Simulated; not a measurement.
# Calculated records

```json
{"subject": "La2C (built on the sites of a database entry of Sc2C): the cell at rest", "lattice_ang": [[3.6614, -0.0, -0.0], [-1.8307, 3.1709, -0.0], [-0.0, -0.0, 6.7862]], "atoms": [["La", 0.6667, 0.3333, 0.7119], ["La", 0.3333, 0.6667, 0.2881], ["C", 1.0, 1.0, 0.5]], "method": "DFT PBEsol, scalar-relativistic, plane waves, norm-conserving pseudopotentials", "program": "unnamed code", "settings_of_one_run": "cutoff 1496.63 eV, 15×15×6 k-mesh, Methfessel-Paxton occupations, smearing width 0.2 eV, PAW set nc", "cost": "4 runs, 12 min in all on 8 threads of Arm Neoverse N1, shared host (the runs of this entry)", "notes": "The structure was built from a prototype and need not be the compound’s stable phase. Spin-orbit coupling is left out, which can matter for the heavy elements here. The starting cell was built on a prototype and not taken from a measurement, so the phase need not exist.", "results": {"space_group_after_relaxation_within_0p01_a": "P-3m1", "lattice_constant_a": "3.661 Å", "lattice_constant_b": "3.661 Å", "lattice_constant_c": "6.786 Å", "volume_per_atom": "26.3 Å³"}}
```

[Logs are printed without paths, hosts, clocks, repeated set-up lines and the standing remarks that a program may print on its own settings, such as how far it seeks lower states.]

[Hosts, paths, dates, database ids (printed as entryN), source tags and the programs' standing remarks are cut or masked in the printed files.]
